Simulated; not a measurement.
Consider CoTe2 (1T sheet).

The cell holds 3 atoms: 1 Co and 2 Te. Cell: a = 3.597 Å, b = 3.597 Å, c = 30.253 Å, α = 90.0°, β = 90.0°, γ = 120.0°. Vacuum lies along c.

```xyz
3
Lattice="2.5437 0.0000 -2.5437 -2.5437 2.5437 0.0000 17.4666 17.4666 17.4666" Properties=species:S:1:pos:R:3
Co    5.5502    5.5502    5.5502
Te    5.5197    8.0634    5.5197
Te    5.5807    5.5807    3.0370
```

The structure was relaxed with PBEsol. The structure was generated from a model, not taken from a measurement. The runs that relaxed it are not among those shown. The program's search for lower electronic states was switched off, so nothing shows that the state found is the lowest. Spin-orbit coupling is left out unless a run names it. PAW set soft_2, made with PBE.

A constrained-RPA run (non-magnetic PBEsol; Co t2g + anion p, bands v9 to v1, 6×6×1 mesh, medium accuracy) builds 9 functions on bands 7.4 eV wide, with 17.0 electrons in the window. The bare on-site interaction is 21.8 eV and the bare J 0.78 eV.

**Question.** Estimate U, U′ and J.

On the Co t2g shell, U = 3.17 eV (15 % of the bare value), U′ = 2.04 eV, J = 0.56 eV.

The parent state is non-magnetic and the interaction static (zero frequency); U depends on the window and the orbitals, so it belongs to this model alone. A window that holds the anion p bands defines a model with explicit ligands; its U belongs to that model and is not the U of DFT+U.

Measured cost: 6.8 min on 8 threads of Arm Neoverse V2, shared host (SCF and constrained RPA, PBEsol, CoTe2, 3 atoms, k-mesh 6×6×1, cutoff 420 eV, screening k-mesh 6×6×1).

[Paths, hosts, dates, memory and timing lines, banners, echoed tables and standing remarks are left out of the program output.]

[Logs are printed without paths, hosts, clocks, repeated set-up lines and the standing remarks that a program may print on its own settings, such as how far it seeks lower states.]

[Runs of the session that timed out or met a known fault of the program may be left out.]

[Hosts, paths, dates, database ids (printed as entryN), source tags and the programs' standing remarks are cut or masked in the printed files.]
